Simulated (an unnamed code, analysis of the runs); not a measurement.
# From contact to tunnelling in a linear Ru chain, part 4 of 4

Aim: how does the conductance of a linear Ru chain fall as one bond is opened?

unnamed code; DFT LDA, plane waves, PAW; relaxation of a chain's period (the session's first sound run).

So far, conductance of the junction (G₀): step 4 (transmission between the leads, stretch of the bond -0.2 Å) 5.79; step 5 (stretch of the bond 0.3 Å) 5.38; step 7 (stretch of the bond 0.7 Å) 3.26; step 8 (stretch of the bond 1.2 Å) 1.53; step 9 (stretch of the bond 1.8 Å) 0.847.

**11. The open system, stretch of the bond 2.5 Å**

This step: DFT LDA, plane waves, PAW; transmission of a junction in a chain (unnamed code).

The bond is now opened by 2.5 Å, the other bonds kept.

The cell differs from the one that the last finished run ended in (c 27.462 → 28.162 Å).

input.yaml

```yaml
crystal:
  lattice:
    - [7.5, 0.0, 0.0]
    - [0.0, 7.5, 0.0]
    - [0.0, 0.0, 28.1616740585]
  atoms:
    - { symbol: Ru, position: [0.5, 0.5, 0.0] }
    - { symbol: Ru, position: [0.5, 0.5, 0.075935572] }
    - { symbol: Ru, position: [0.5, 0.5, 0.151871145] }
    - { symbol: Ru, position: [0.5, 0.5, 0.227806717] }
    - { symbol: Ru, position: [0.5, 0.5, 0.303742289] }
    - { symbol: Ru, position: [0.5, 0.5, 0.379677862] }
    - { symbol: Ru, position: [0.5, 0.5, 0.544386566] }
    - { symbol: Ru, position: [0.5, 0.5, 0.620322138] }
    - { symbol: Ru, position: [0.5, 0.5, 0.696257711] }
    - { symbol: Ru, position: [0.5, 0.5, 0.772193283] }
    - { symbol: Ru, position: [0.5, 0.5, 0.848128855] }
    - { symbol: Ru, position: [0.5, 0.5, 0.924064428] }
kpoints:
  mp_grid: { grid: [1, 1, 5] }
scf:
  occupations: { method: fermi_dirac, width: 0.05 }
hamiltonian:
  xc: lda
output:
  transmission:
    e_range: [-2, 2]
    de: 0.035
    kmesh: [1, 1]
    reduced_basis: true
    leads: [[11, 0]]
  dos: { projected: true, e_range: [-4, 3] }
  write_potential: true
  write_density: true
  volumetric_format: npy
```

Run with:

```sh
$ dft run input.yaml --threads 4 --pin off --max-ram 8192MiB --backend cpu --events-out ev --progress --plain --runs-dir out
```

Numbers of over 12 decimals in the logs are rounded to 6 here.

The program printed:

```text
[...]
Crystal: 12 atoms, lattice volume = 1584.094 Å³
Basis set: ecut = 420 eV, 30999 PW (Γ)
Bands: 116, of which v1, the nominal top of the filled ones, is band 96 counted from 1 (95 counted from 0)
Symmetry: 16 space group operations
[...]
k-points: 3 of 5
[...]
basis      : 497 plane waves across, 36 finite elements along
  points     : 1, standing for a mesh of 1 x 1
[...]
filled         : 7.2 meV over the level at which it is neutral
    channels       : 6.000000e0 a spin
[...]
junction   : crystal 0 to crystal 0, -0.37 to 25.65 Å
    transmission   : 3.848334e-1 a spin
[...]
conductance    : 5.3099e13 S/m² at 300 K (5.3114e13 on every other energy)
[...]
resistance     : 1.7623e-2 Ω µm² beyond half of each lead's own
[key lines of the parts left out:]
SCF converged after 13 iterations
Free energy (F): -69039.914837 eV
Fermi energy:    -2.233737 eV
```

It took 23 s on 4 threads of Intel Xeon 6975P-C (Granite Rapids), shared host; peak memory 2.7 GiB; 81 s of CPU time.

The conductance is 0.385 G₀, with 6 channels a spin open in the lead. The conductance is 0.45 times that of the last run that gave one. The lead's Hamiltonian steps by 39.8 meV, which the program calls too much for a lead.

**12. The open system, stretch of the bond 3.3 Å**

The bond is now opened by 3.3 Å, the other bonds kept.

The cell differs from the one that the last finished run ended in (c 28.162 → 28.962 Å).

input.yaml, the sections that differ from step 11:

```yaml
crystal:
  lattice:
    - [7.5, 0.0, 0.0]
    - [0.0, 7.5, 0.0]
    - [0.0, 0.0, 28.9616740585]
  atoms:
    - { symbol: Ru, position: [0.5, 0.5, 0.0] }
    - { symbol: Ru, position: [0.5, 0.5, 0.073838026] }
    - { symbol: Ru, position: [0.5, 0.5, 0.147676052] }
    - { symbol: Ru, position: [0.5, 0.5, 0.221514078] }
    - { symbol: Ru, position: [0.5, 0.5, 0.295352103] }
    - { symbol: Ru, position: [0.5, 0.5, 0.369190129] }
    - { symbol: Ru, position: [0.5, 0.5, 0.556971845] }
    - { symbol: Ru, position: [0.5, 0.5, 0.630809871] }
    - { symbol: Ru, position: [0.5, 0.5, 0.704647897] }
    - { symbol: Ru, position: [0.5, 0.5, 0.778485922] }
    - { symbol: Ru, position: [0.5, 0.5, 0.852323948] }
    - { symbol: Ru, position: [0.5, 0.5, 0.926161974] }
# kpoints, scf, hamiltonian, output: as in step 11
```

The program printed:

```text
[...]
Crystal: 12 atoms, lattice volume = 1629.094 Å³
Basis set: ecut = 420 eV, 31817 PW (Γ)
Bands: 116, of which v1, the nominal top of the filled ones, is band 96 counted from 1 (95 counted from 0)
Symmetry: 16 space group operations
[...]
k-points: 3 of 5
[...]
basis      : 497 plane waves across, 36 finite elements along
  points     : 1, standing for a mesh of 1 x 1
[...]
filled         : 6.9 meV over the level at which it is neutral
    channels       : 6.000000e0 a spin
[...]
junction   : crystal 0 to crystal 0, -0.37 to 26.45 Å
    transmission   : 1.016206e-1 a spin
[...]
conductance    : 1.4045e13 S/m² at 300 K (1.4052e13 on every other energy)
[...]
resistance     : 6.9988e-2 Ω µm² beyond half of each lead's own
[key lines of the parts left out:]
SCF converged after 13 iterations
Free energy (F): -69039.831739 eV
Fermi energy:    -2.259153 eV
```

Run time: 23 s. Hardware: 4 threads; peak memory 2.8 GiB.

The conductance is 0.102 G₀, with 6 channels a spin open in the lead. The conductance is 0.26 times that of the last run that gave one. The lead's Hamiltonian steps by 42.7 meV, which the program calls too much for a lead. The largest term of the program's error estimate is 7 %.

**13. Transmission between the leads, stretch of the bond 4.2 Å**

The bond is now opened by 4.2 Å, the other bonds kept.

The cell differs from the one that the last finished run ended in (c 28.962 → 29.862 Å).

input.yaml, the sections that differ from step 12:

```yaml
crystal:
  lattice:
    - [7.5, 0.0, 0.0]
    - [0.0, 7.5, 0.0]
    - [0.0, 0.0, 29.8616740585]
  atoms:
    - { symbol: Ru, position: [0.5, 0.5, 0.0] }
    - { symbol: Ru, position: [0.5, 0.5, 0.071612624] }
    - { symbol: Ru, position: [0.5, 0.5, 0.143225248] }
    - { symbol: Ru, position: [0.5, 0.5, 0.214837872] }
    - { symbol: Ru, position: [0.5, 0.5, 0.286450496] }
    - { symbol: Ru, position: [0.5, 0.5, 0.35806312] }
    - { symbol: Ru, position: [0.5, 0.5, 0.570324256] }
    - { symbol: Ru, position: [0.5, 0.5, 0.64193688] }
    - { symbol: Ru, position: [0.5, 0.5, 0.713549504] }
    - { symbol: Ru, position: [0.5, 0.5, 0.785162128] }
    - { symbol: Ru, position: [0.5, 0.5, 0.856774752] }
    - { symbol: Ru, position: [0.5, 0.5, 0.928387376] }
# kpoints, scf, hamiltonian, output: as in step 12
```

The program printed:

```text
[...]
Crystal: 12 atoms, lattice volume = 1679.719 Å³
Basis set: ecut = 420 eV, 32867 PW (Γ)
Bands: 116, of which v1, the nominal top of the filled ones, is band 96 counted from 1 (95 counted from 0)
Symmetry: 16 space group operations
[...]
k-points: 3 of 5
[...]
basis      : 497 plane waves across, 38 finite elements along
  points     : 1, standing for a mesh of 1 x 1
[...]
filled         : 6.8 meV over the level at which it is neutral
    channels       : 6.000000e0 a spin
[...]
junction   : crystal 0 to crystal 0, -0.37 to 27.35 Å
    transmission   : 1.652560e-2 a spin
[...]
conductance    : 2.2884e12 S/m² at 300 K (2.2899e12 on every other energy)
[...]
resistance     : 4.3577e-1 Ω µm² beyond half of each lead's own
[key lines of the parts left out:]
SCF converged after 12 iterations
Free energy (F): -69039.813837 eV
Fermi energy:    -2.305876 eV
```

Wall time 24 s (4 threads); peak memory 2.8 GiB.

Transmission, one spin against energy, zero at the Fermi level:

energy (eV), transmission, one spin and a bar:
```
    -2.00      0.000 
    -1.90      0.000 
    -1.79      0.000 
    -1.69      0.000 
    -1.58      0.000 
    -1.48      0.001 
    -1.37      0.001 
    -1.23      0.001 
    -1.12      0.002 
    -1.02      0.002 
    -0.92      0.002 #
    -0.81      0.003 #
    -0.70      0.004 #
    -0.60      0.005 #
    -0.49      0.007 ##
    -0.39      0.009 ##
    -0.28      0.011 ###
    -0.18      0.013 ###
    -0.07      0.015 ###
    -0.01      0.017 ####
     0.07      0.018 ####
     0.17      0.020 #####
     0.28      0.022 #####
     0.38      0.024 ######
     0.48      0.027 ######
     0.59      0.031 #######
     0.69      0.035 ########
     0.80      0.039 #########
     0.91      0.044 ##########
     1.01      0.050 ###########
     1.11      0.056 #############
     1.22      0.062 ##############
     1.36      0.073 #################
     1.47      0.081 ###################
     1.57      0.090 #####################
     1.68      0.100 #######################
     1.78      0.110 #########################
     1.89      0.120 ############################
     1.99      0.131 ##############################
```

The conductance is 0.0166 G₀, with 6 channels a spin open in the lead. The conductance is 0.16 times that of the last run that gave one. The lead's Hamiltonian steps by 43.4 meV, which the program calls too much for a lead. The largest term of the program's error estimate is 10 %.

**14. Side by side**

Times are for 4 threads of Intel Xeon 6975P-C (Granite Rapids), shared host. The runs compared:

| no. | stretch of the bond (Å) | conductance at 300 K (G₀) | time | memory (GiB) |
| --- | --- | --- | --- | --- |
| 1 | -0.2 | 5.790 | 19 s | 2.5 |
| 2 | 0.3 | 5.376 | 20 s | 2.5 |
| 3 | 0.7 | 3.263 | 21 s | 2.6 |
| 4 | 1.2 | 1.533 | 22 s | 2.6 |
| 5 | 1.8 | 0.8474 | 22 s | 2.7 |
| 6 | 2.5 | 0.3855 | 23 s | 2.7 |
| 7 | 3.3 | 0.1020 | 23 s | 2.8 |
| 8 | 4.2 | 0.01661 | 24 s | 2.8 |

The runs together. The transmission by energy, zero at the Fermi level:

```
energy (eV)  -0.2   0.3    1.2     1.8      3.3      4.2
    -2.0000  2.63  2.22  0.226  0.0415   6.6e-4   5.2e-5
    -1.7550  2.57  2.31  0.267  0.0496   8.2e-4   6.6e-5
    -1.5100  3.55  2.73  0.397  0.0708  0.00448   5.6e-4
    -1.2650  4.74  3.40  0.792   0.267   0.0105  0.00121
    -0.9850  5.31  3.91  0.944   0.373   0.0175  0.00215
    -0.7400  5.57  4.37   1.09   0.494   0.0275  0.00360
    -0.4950  5.72  4.85   1.22   0.636   0.0483  0.00682
    -0.2500  5.78  5.27   1.42   0.768   0.0770   0.0117
    -0.0400  5.79  5.39   1.54   0.841   0.0985   0.0159
    -0.0050  5.79  5.38   1.54   0.847    0.102   0.0165
     0.2400  5.62  4.46   1.34   0.863    0.122   0.0212
     0.4850  3.80  3.54   1.35   0.900    0.146   0.0273
     0.7650  3.78  3.52   1.35   0.941    0.183   0.0375
     1.0100  3.76  3.49   1.36   0.976    0.221   0.0495
     1.2550  3.72  3.45   1.39    1.01    0.265   0.0649
     1.5000  3.68  3.40   1.41    1.05    0.311   0.0841
     1.7450  3.59  3.29   1.44    1.08    0.358    0.107
```

**15. The trend**

This step: exponential fit of the tunnelling conductance (analysis of the runs above).

A straight line through the logarithm tests for exponential decay.

Table of conductance of the junction by stretch of one bond:

```csv
stretch of one bond (Å),conductance of the junction (G₀)
1.800,0.847
2.500,0.385
3.300,0.102
4.200,0.0166
```

Least-squares line through the logarithm of the conductance of the junction (ln values against stretch of one bond). The fit:

```csv
slope,intercept,r.m.s. residual,points
-1.652,2.997,0.1745,4
```

By hand, from the two widest gaps: β = ln(0.102 / 0.0166) / 0.9 Å = 2.02 per Å. With G ∝ exp(−2κd), κ = 1.008 Å⁻¹, and a flat barrier of ħ²κ²/2m = 3.81 eV·Å² × κ² = 3.87 eV would give it.

**16. Summary of results**

```
conductance, bond stretched by -0.2 Å      : 5.79 G₀
conductance, bond stretched by 0.3 Å       : 5.38 G₀
conductance, bond stretched by 0.7 Å       : 3.26 G₀
conductance, bond stretched by 1.2 Å       : 1.53 G₀
conductance, bond stretched by 1.8 Å       : 0.847 G₀
conductance, bond stretched by 2.5 Å       : 0.385 G₀
conductance, bond stretched by 3.3 Å       : 0.102 G₀
conductance, bond stretched by 4.2 Å       : 0.0166 G₀
mean slope of −ln G over the 4 widest gaps : 1.65 per Å, one decade in 1.39 Å
```

The conductance falls from 5.79 G₀ to 0.0166 G₀ as the bond goes from -0.2 to 4.2 Å of stretch. The fit over the 4 widest gaps begins near contact or bends, so its slope of 1.65 per Å is a mean and no vacuum decay constant. The other bonds were kept at the relaxed length, so the jump to contact of a real chain is absent. Transport is coherent and elastic here: the atoms are frozen, so scattering by vibrations plays no part. In 4 runs the program finds the step of the lead's Hamiltonian too large, so longer leads may change the transmission. A junction with open d shells ran without spin, and none was tried there; atoms at the junction may want a moment. The lead's cell of one atom keeps the chain straight and evenly spaced; a zigzag or dimerised form may lie lower.

[Logs are printed without paths, hosts, clocks, repeated set-up lines and the standing remarks that a program may print on its own settings, such as how far it seeks lower states.]

[Hosts, paths, dates, database ids (printed as entryN), source tags and the programs' standing remarks are cut or masked in the printed files.]
